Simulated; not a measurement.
# GaP (zincblende (110) film, 5 layers): band gap by G0W0 on LDA, part 2 of 2

Wanted: the gap of GaP (zincblende (110) film, 5 layers) with a many-body correction, and the time that it takes.

LDA, then G0W0 on it, plane waves, PAW. Known limits of the many-body steps: finite bands, screening cutoff and k mesh; no spin-orbit coupling in G0W0; d shells not analysed.

So far. Step 2 (The LDA band structure): Over mesh and path the gap is 0.884 eV, from k = Γ to k = (0.500, 0.000, 0.000). The least direct gap found is 1.487 eV, at k = (0.500, 0.000, 0.000). The program's warnings for this run: xc potential rough in thin density.

## 3. The quasiparticle correction

G0W0 replaces the xc potential by a self-energy built once from the orbitals of the start. Levels are corrected in the window of bands that the input names, at points of the mesh.

This step: G0W0 on LDA, plane waves, PAW.

Contents of input.yaml:

```yaml
crystal:
  lattice:
    - [3.8540855109, 0.0, 0.0]
    - [0.0, 5.4505, 0.0]
    - [0.0, 0.0, 39.1]
  atoms:
    - { symbol: Ga, position: [0.0, 0.0531789809, 0.414009429] }
    - { symbol: P, position: [0.5, 0.2578852108, 0.3983916418] }
    - { symbol: Ga, position: [0.5, 0.478742144, 0.4500694113] }
    - { symbol: P, position: [0.0, 0.7262558096, 0.4515372254] }
    - { symbol: Ga, position: [0.0, -0.0166443254, 0.5] }
    - { symbol: P, position: [0.5, 0.2345200346, 0.5] }
    - { symbol: Ga, position: [0.5, 0.478742144, 0.5499305887] }
    - { symbol: P, position: [0.0, 0.7262558096, 0.5484627746] }
    - { symbol: Ga, position: [0.0, 0.0531789809, 0.585990571] }
    - { symbol: P, position: [0.5, 0.2578852108, 0.6016083582] }
  periodic: [true, true, false]
kpoints:
  mp_grid: { grid: [6, 4, 1] }
hamiltonian:
  xc: lda
scf:
  occupations: { method: fixed }
  convergence: { dr2_threshold: 1.0e-10 }
gw:
  n_empty_bands: 866
  ecut_chi: 60.0
  qp_bands: [v2, c2]
  qp_kpoints: band_edges
  screening: { model: contour_deformation }
```

On the command line:

```
$ dft run input.yaml --threads 3 --pin off --max-ram 64512MiB --backend cuda --events-out ev --progress --plain --runs-dir out --devices 1 --max-vram 24GiB  # rebuilt from the run's record
```

Numbers of over 12 decimals in the logs are rounded to 6 here.

Output:

```text
GPUs: using 1 of 1 available (devices: 1).
[...]
GPU FFT provider: cuFFT
GPU libraries: cuBLAS 13.8.2, cuFFT 12.4.0, cuSOLVER 12.3.4
Crystal: 10 atoms, lattice volume = 821.362 Å³
Basis set: ecut = 420 eV, 16081 PW (Γ)
Bands: 55, of which v1, the nominal top of the filled ones, is band 45 counted from 1 (44 counted from 0)
Symmetry: 4 space group operations
[...]
k-points: 12 of 24 (time reversal used)
[...]
GPU buffer pool allocated for 291600 grid points (all kernels)
[...]
SCF iter   1: F=—  HF=-22166.199835 eV  |F-HF|=—  |Δ(HF+E_count)|=         —  Δρ=3.10e-3  dr2=8.17e-2  ethr=1.77e-3  ⟨swp⟩=6.5  Hψ=3039  notcnv=0  defer=94
[...]
SCF iter  11: F=-22166.173918 eV  HF=-22166.173918 eV  |F-HF|=2.40e-10  |Δ(HF+E_count)|=  4.69e-10  Δρ=5.30e-8  dr2=2.50e-11  ethr=1.00e-12  ⟨swp⟩=19.5  Hψ=3889  notcnv=0
SCF 1 converged in 11 iterations: F = -22166.173918 eV  dr2 = 2.50e-11
[...]
NSCF: frozen V_eff on 12 k-points
the band table was solved once the SCF had ended and its energy, with any forces and stress, was formed, with the checks that follow a solve (3267 applications of the Hamiltonian). They found nothing against the state; the energy, forces and stress were not computed again (output.eigenvalues in the input reference)
[...]
G₀W₀ screening: q 1/12
[... further progress lines ...]
SCF converged after 11 iterations
Free energy (F): -22166.173918 eV
[...]
Internal energy: -22166.173918 eV  (E = F + TS)
E sigma→0 (E₀):  -22166.173918 eV
Fermi energy:    -5.558998 eV
[...]
--- Band table (eV; the first three rows and the last of 12) ---
[... rows of the band table ...]
  ° read free of the cell's end (the report's vacuum.weakly_bound_levels)
--- G₀W₀: contour deformation, 7 samples at zero and on the imaginary axis and 2 off it, 24 q-points, 866 empty bands' worth ---
  eigenvalues of the whole cell's RPA ε∞ on this k-mesh (on a slab, of 1 + 4πα/V) = 1.2312, 3.3195, 4.2454; static W/v taken at q = 0 is 0.449042
  gw.qp_kpoints: band_edges: 9 of 12 stored k-points solved, in 1 pass; an edge of the gap read off the rows below is read off those points alone
    valence top: of the k-points left out ik 7 came nearest to being solved in a further pass, in band 45 (counted from 1, as in the quasiparticle table): it holds the edge there only if its correction is more favourable than any solved in that band by at least 0.511 eV; those differ by 0.110 eV
    conduction bottom: of the k-points left out ik 10 came nearest to being solved in a further pass, in band 46 (counted from 1, as in the quasiparticle table): it holds the edge there only if its correction is more favourable than any solved in that band by at least 0.564 eV; those differ by 0.203 eV
    ik  band        ε_KS         Σx   Σc(E_QP)       V_xc       Z   E_QP_lin       E_QP  E_QP is
     0    44     -5.8848   -16.3705     1.2703   -14.8682  0.7376    -6.1180    -6.1169  root
     0    45     -5.5590   -17.0563     1.2485   -15.5747  0.7471    -5.7931    -5.7921  root
     0    46     -3.9807    -7.7182    -3.5084   -11.8194  0.7632    -3.3799    -3.3879  root
     0    47     -3.7753    -8.8521    -3.3929   -13.0254  0.7580    -2.9794    -2.9950  root
     1    44     -6.1260   -16.5954     1.3944   -14.9416  0.7432    -6.3868    -6.3854  root
     1    45     -5.8156   -16.0549     1.3826   -14.3997  0.7333    -6.0899    -6.0882  root
     1    46     -3.9865    -7.8453    -3.4358   -11.9500  0.7600    -3.3069    -3.3177  root
     1    47     -3.5116    -8.9634    -3.5711   -13.3225  0.7525    -2.7068    -2.7237  root
     2    44     -6.2955   -15.6886     1.4861   -13.9242  0.7233    -6.5760    -6.5738  root
     2    45     -6.2814   -15.6466     1.5223   -13.8297  0.7270    -6.5782    -6.5760  root
     2    46     -3.9270    -8.7047    -3.3017   -12.7464  0.7576    -3.1736    -3.1871  root
     2    47     -3.8383    -7.7768    -3.4420   -11.9146  0.7589    -3.1302    -3.1426  root
     3    44     -6.1279   -15.9894     1.4827   -14.1947  0.7305    -6.4424    -6.4400  root
     3    45     -5.9703   -15.3789     1.4668   -13.5801  0.7290    -6.3051    -6.3023  root
     3    46     -3.5459    -7.4439    -3.5417   -11.6288  0.7501    -2.8902    -2.9027  root
     3    47     -2.8639    -8.0776    -3.7956   -12.5455  0.7380    -2.1769    -2.1917  root
     4    44     -6.0516   -16.0274     1.3852   -14.3641  0.7356    -6.3314    -6.3296  root
     4    45     -5.8889   -15.7638     1.4558   -13.9983  0.7290    -6.2010    -6.1986  root
     4    46     -3.5150    -7.5000    -3.5143   -11.6665  0.7518    -2.8500    -2.8628  root
     4    47     -3.0982    -8.0414    -3.6371   -12.3466  0.7433    -2.4166    -2.4301  root
     5    44     -6.2834   -15.7199     1.6832   -13.6842  0.7206    -6.6395    -6.6359  root
     5    45     -5.9720   -15.8205     1.5008   -14.0136  0.7271    -6.2805    -6.2781  root
     5    46     -3.3682    -7.4394    -3.6085   -11.7235  0.7495    -2.6776    -2.6925  root
     5    47     -3.2452    -8.1136    -3.6545   -12.4933  0.7475    -2.5031    -2.5199  root
     8    44     -6.4376   -15.6127     1.6924   -13.5899  0.7164    -6.7713    -6.7680  root
     8    45     -6.0260   -15.5102     1.6460   -13.5212  0.7195    -6.3723    -6.3690  root
     8    46     -3.7049    -7.7790    -3.4990   -11.9413  0.7499    -3.0288    -3.0417  root
     8    47     -3.1111    -7.3556    -3.7648   -11.7559  0.7372    -2.4618    -2.4756  root
     9    44     -6.6391   -15.0270     1.9602   -12.6660  0.6998    -7.0472    -7.0399  root
     9    45     -6.1618   -15.2626     1.6545   -13.2646  0.7161    -6.5089    -6.5054  root
     9    46     -4.6752    -7.6148    -3.2183   -11.3696  0.7611    -4.1324    -4.1387  root
     9    47     -4.1370    -6.6636    -3.5065   -10.7556  0.7534    -3.5424    -3.5516  root
    11    44     -6.2612   -15.7924     1.5996   -13.8736  0.7272    -6.5831    -6.5804  root
    11    45     -6.0083   -15.5142     1.6652   -13.5119  0.7182    -6.3485    -6.3453  root
    11    46     -4.2182    -7.9036    -3.4308   -12.0365  0.7568    -3.5036    -3.5162  root
    11    47     -3.0824    -7.5360    -3.7504   -11.9248  0.7321    -2.4279    -2.4440  root
```

Wall time 67 s (1 × NVIDIA H100 80GB HBM3 (shared by 3 runs) with 3 threads of AMD EPYC 7R13 (Zen 3), shared host); peak memory 6.1 GiB; 2 min of CPU time.

Numbers from this step:

```
bands summed                                    : 911
plane waves in the screening matrix             : 887
q-points in the mesh                            : 24
G0W0 gap over the corrected points              : 1.653 eV
k of the valence top                            : 0, 0, 0
k of the conduction bottom                      : -0.5, 0, 0
starting gap on the mesh                        : 0.8838 eV
Z at the valence top                            : 0.7471
Z at the conduction bottom                      : 0.7611
least direct G0W0 gap over the corrected points : 2.367 eV
```

Over 9 of 12 irreducible mesh points the G0W0 gap is 1.653 eV, from k = Γ to k = (-0.500, 0.000, 0.000). The LDA gap of this run on the mesh is 0.884 eV. The two states that bound the G0W0 gap lie that far apart at the start, so the correction of the gap is 1.653 − 0.884 = +0.769 eV.

Labels follow the order of the start: v1 is the top filled band, c1 the lowest empty one; levels that stay degenerate share a row, the window can cut a multiplet, doubted levels are not marked in this list, bands outside the window were not corrected, and the list may be a part of the corrected levels. The levels before and after the correction (eV, zero at the valence-band top of each column):

```tsv
	conduction bottom	valence top
Kohn-Sham	0.88	0.00
G0W0	1.65	0.00
```

```tsv
	level	occupation	energy (eV)
Kohn-Sham	Γ v2	2	-0.326
Kohn-Sham	Γ v1	2	0.000
Kohn-Sham	Γ c1	0	1.578
Kohn-Sham	Γ c2	0	1.784
Kohn-Sham	(-0.5 0 0) v2	2	-1.080
Kohn-Sham	(-0.5 0 0) v1	2	-0.603
Kohn-Sham	(-0.5 0 0) c1	0	0.884
Kohn-Sham	(-0.5 0 0) c2	0	1.422
G0W0	Γ v2	2	-0.325
G0W0	Γ v1	2	0.000
G0W0	Γ c1	0	2.404
G0W0	Γ c2	0	2.797
G0W0	(-0.5 0 0) v2	2	-1.248
G0W0	(-0.5 0 0) v1	2	-0.713
G0W0	(-0.5 0 0) c1	0	1.653
G0W0	(-0.5 0 0) c2	0	2.241
```

The parts of the quasiparticle energy for the two states that bound the G0W0 gap, in eV on the run's own scale (QP = start + Σx + Σc − Vxc, with Σc at the quasiparticle energy):

```tsv
edge	k	band	start	Σx	Σc	Vxc	Z	QP
valence top	Γ	45	−5.559	−17.056	1.248	−15.575	0.747	−5.792
conduction bottom	(-0.500, 0.000, 0.000)	46	−4.675	−7.615	−3.218	−11.370	0.761	−4.139
```

## 4. Spin-orbit coupling in LDA

This run has two-component orbitals with spin-orbit coupling.

This step: DFT, LDA with spin-orbit coupling, plane waves, PAW.

input.yaml, the sections that differ from step 3:

```yaml
kpoints:
  mp_grid: { grid: [6, 4, 1] }
  band_path:
    path: [[0.0, 0.0, 0.0], [0.5, 0.0, 0.0], [0.5, 0.5, 0.0], [0.0, 0.5, 0.0]]
    npoints: 1
scf:
  occupations: { method: fermi_dirac, width: 0.02 }
  n_extra_bands: 14
magnetization:
  noncollinear: true
  spin_orbit: true
output:
  eigenvalues: true
# crystal, hamiltonian: as in step 3
# gw: removed
```

Output:

```text
[...]
GPUs: using 1 of 1 available (devices: 1).
[...]
non-collinear run that drives no moment, with spin-orbit: no starting moment large enough to seed its density (crystal.atoms[].spin), no starting occupations that ask for one, no magnetisation constraint and no magnetic field, so the semilocal B_xc is pinned to zero
[...]
GPU FFT provider: cuFFT
GPU libraries: cuBLAS 13.8.2, cuFFT 12.4.0, cuSOLVER 12.3.4
Crystal: 10 atoms, lattice volume = 821.362 Å³
Basis set: ecut = 420 eV, 16081 PW (Γ)
Bands: 104, of which v1, the nominal top of the filled ones, is band 90 counted from 1 (89 counted from 0)
Symmetry: 4 space group operations + 4 with time reversal
[...]
k-points: 12 of 24 (time reversal used)
Projection manifold: j_resolved (fully-relativistic pseudo-atomic orbitals)
[...]
GPU buffer pool allocated for 291600 grid points (all kernels)
[...]
SCF iter   1: F=—  HF=-22168.536535 eV  |F-HF|=—  |Δ(HF+E_count)|=         —  Δρ=2.22e-2  dr2=5.85e0  dr2_m=0.00e0 (ungated)  ethr=3.10e-3  |M|=0.00e0 ∫|m|=0.00e0 μB  |m|>n=0.0e0 m-floor=0.0e0 τ_xc=0.0e0  β_m=0.30  ⟨swp⟩=9.6  Hψ=7614  notcnv=0  defer=4
[...]
spin=Noncollinear: Resta preconditioning applied to the charge; magnetization (m_x, m_y, m_z) channels mix plain (no charge-response kernel on spin).
SCF iter   2: F=—  HF=-22167.083026 eV  |F-HF|=—  |Δ(HF+E_count)|=    1.45e0  Δρ=1.38e-2  dr2=1.83e0  dr2_m=0.00e0 (ungated)  ethr=3.10e-3  |M|=0.00e0 ∫|m|=0.00e0 μB  |m|>n=0.0e0 m-floor=0.0e0 τ_xc=0.0e0  β_m=0.47  ⟨swp⟩=3.0  Hψ=1912  notcnv=0  defer=96
[...]
SCF iter  10: F=-22166.557819 eV  HF=-22166.557819 eV  |F-HF|=1.66e-8  |Δ(HF+E_count)|=   6.13e-8  Δρ=1.49e-6  dr2=2.24e-8  dr2_m=0.00e0 (ungated)  ethr=1.11e-10  |M|=0.00e0 ∫|m|=0.00e0 μB  |m|>n=0.0e0 m-floor=0.0e0 τ_xc=0.0e0  ⟨swp⟩=16.0  Hψ=5490  notcnv=0
SCF 1 converged in 10 iterations: F = -22166.557819 eV  dr2 = 2.24e-8
[...]
concurrent solve slots: 2 of 3 are kept, ahead of what memory takes: no pass of the eigensolver takes more rounds on 2
[...]
SCF converged after 10 iterations
Magnetization: |M| = 0.0000 μB,  M = (+0.0000, +0.0000, +0.0000) μB
Absolute magnetization: 0.0000 μB (∫|m|)
  site 0: m = (+0.0000, +0.0000, +0.0000) μB, |m| = 0.0000 μB  (R = 0.95 Å)
  site 1: m = (+0.0000, +0.0000, +0.0000) μB, |m| = 0.0000 μB  (R = 0.95 Å)
  site 2: m = (+0.0000, +0.0000, +0.0000) μB, |m| = 0.0000 μB  (R = 0.97 Å)
  site 3: m = (+0.0000, +0.0000, +0.0000) μB, |m| = 0.0000 μB  (R = 0.95 Å)
  site 4: m = (+0.0000, +0.0000, +0.0000) μB, |m| = 0.0000 μB  (R = 0.97 Å)
  site 5: m = (+0.0000, +0.0000, +0.0000) μB, |m| = 0.0000 μB  (R = 0.97 Å)
  site 6: m = (+0.0000, +0.0000, +0.0000) μB, |m| = 0.0000 μB  (R = 0.97 Å)
  site 7: m = (+0.0000, +0.0000, +0.0000) μB, |m| = 0.0000 μB  (R = 0.95 Å)
  site 8: m = (+0.0000, +0.0000, +0.0000) μB, |m| = 0.0000 μB  (R = 0.95 Å)
  site 9: m = (+0.0000, +0.0000, +0.0000) μB, |m| = 0.0000 μB  (R = 0.95 Å)
Free energy (F): -22166.557819 eV
[...]
Internal energy: -22166.557819 eV  (E = F + TS)
E sigma→0 (E₀):  -22166.557819 eV
Fermi energy:    -5.116401 eV
[...]
--- Band table (eV; the first three rows and the last of 12) ---
[... rows of the band table ...]
```

It took 7.3 s on 1 × NVIDIA H100 80GB HBM3 (shared by 3 runs) with 3 threads; peak memory 1.4 GiB.

Numbers from this step:

| Property | Result |
| --- | --- |
| gap | 0.8820 eV |
| valence top at | Γ |
| conduction bottom at | X |
| least direct gap | 1.487 eV |
| cell height | 39.1 Å |
| thickness between outer atoms | 7.946 Å |
| ionisation potential (top face) | 5.557 eV |
| electron affinity (top face) | 4.675 eV |

Over mesh and listed points the gap is 0.882 eV, from k = Γ to k = (0.500, 0.000, 0.000). The least direct gap found is 1.487 eV, at k = (0.500, 0.000, 0.000). LDA+SOC against LDA: 0.882 − 0.884 = −0.002 eV, with the same mesh, set of files (read in its fully relativistic form for the spin-orbit run) and cutoff, and both edges at the same k points. The spin-orbit run sees mesh and listed points alone, so its gap is an upper bound: the coupling can move an edge off these points, the more so as this crystal has no centre of inversion, and the change over the zone, its sign included where it is small, is not known.

## 5. The runs together

Each gap is the least one over the points named; times are wall times on shared hosts, not benchmarks. A G0W0 time includes the run's own self-consistent start. Runs with listed points see these and the mesh alone, so an edge that moves elsewhere is missed. Symmetry makes (0.500, 0.000, 0.000) and (-0.500, 0.000, 0.000) one point.

```tsv
level	mesh	files, cutoff	bands summed, screening	points	gap (eV)	valence top	conduction bottom	least direct gap (eV)	time
LDA	6×4×1	soft_2 PAW, 420 eV	-	mesh and path	0.884	Γ	(0.500, 0.000, 0.000)	1.487	5.8 s
LDA+SOC	6×4×1	soft_2 PAW, 420 eV	-	mesh and listed points	0.882	Γ	(0.500, 0.000, 0.000)	1.487	7.3 s
G0W0@LDA	6×4×1	soft_2 PAW, 420 eV	911, 60 eV	9 of 12 irreducible mesh points	1.653	Γ	(-0.500, 0.000, 0.000)	2.367	67 s
```

## 6. Outcome

| Item | Value |
| --- | --- |
| LDA gap over mesh and path | 0.884 eV, from k = Γ to k = (0.500, 0.000, 0.000) |
| G0W0@LDA gap over 9 of 12 irreducible mesh points | 1.653 eV, from k = Γ to k = (-0.500, 0.000, 0.000) |
| LDA+SOC gap over mesh and listed points | 0.882 eV |
| GW settings | 6×4×1 mesh, 866 empty bands, screening to 60 eV |
| known limits | finite bands, screening cutoff and k mesh; no spin-orbit coupling in G0W0; d shells not analysed |

In words: Over 9 of 12 irreducible mesh points the G0W0 gap is 1.653 eV, from k = Γ to k = (-0.500, 0.000, 0.000). The LDA gap of this run on the mesh is 0.884 eV. The two states that bound the G0W0 gap lie that far apart at the start, so the correction of the gap is 1.653 − 0.884 = +0.769 eV. The valence state moves by −5.792 − (−5.559) = −0.233 eV and the conduction state by −4.139 − (−4.675) = +0.536 eV, on the run's own scale; how far single levels stand from their limit in bands is not shown. Both edges that LDA shows over mesh and path lie at k points where levels were corrected. Levels at other points were not corrected, so a lower G0W0 gap elsewhere in the zone is not ruled out. No second run with other bands and screening cutoff is shown, so the distance to the basis limit is not known. LDA+SOC against LDA: 0.882 − 0.884 = −0.002 eV, with the same mesh, set of files (read in its fully relativistic form for the spin-orbit run) and cutoff, and both edges at the same k points. The spin-orbit run sees mesh and listed points alone, so its gap is an upper bound: the coupling can move an edge off these points, the more so as this crystal has no centre of inversion, and the change over the zone, its sign included where it is small, is not known. What spin-orbit coupling does to the G0W0 levels was not computed, so no sum with the G0W0 gap is formed. The G0W0 runs are scalar-relativistic. One-shot GW is known to converge slowly in bands for compounds with shallow d shells. The cell holds Ga; the filling of the d shell and its place against the gap were not analysed here. No pair of G0W0 runs that differ in the mesh alone is shown (6×4×1 is a supercell whose nearest images lie 22 Å apart), so the error from the mesh is not known here. G0W0 is shown with one set of atomic data (soft_2 PAW), so the error from the files is not known here.

[Paths, hosts, dates, memory and timing lines, banners, echoed tables and standing remarks are left out of the program output.]

[Logs are printed without paths, hosts, clocks, repeated set-up lines and the standing remarks that a program may print on its own settings, such as how far it seeks lower states.]

[Runs of the session that timed out or met a known fault of the program may be left out.]

[Cells called generated may have been cut or substituted from an entry of the Crystallography Open Database or the Materials Project.]

[Hosts, paths, dates, database ids (printed as entryN), source tags and the programs' standing remarks are cut or masked in the printed files.]
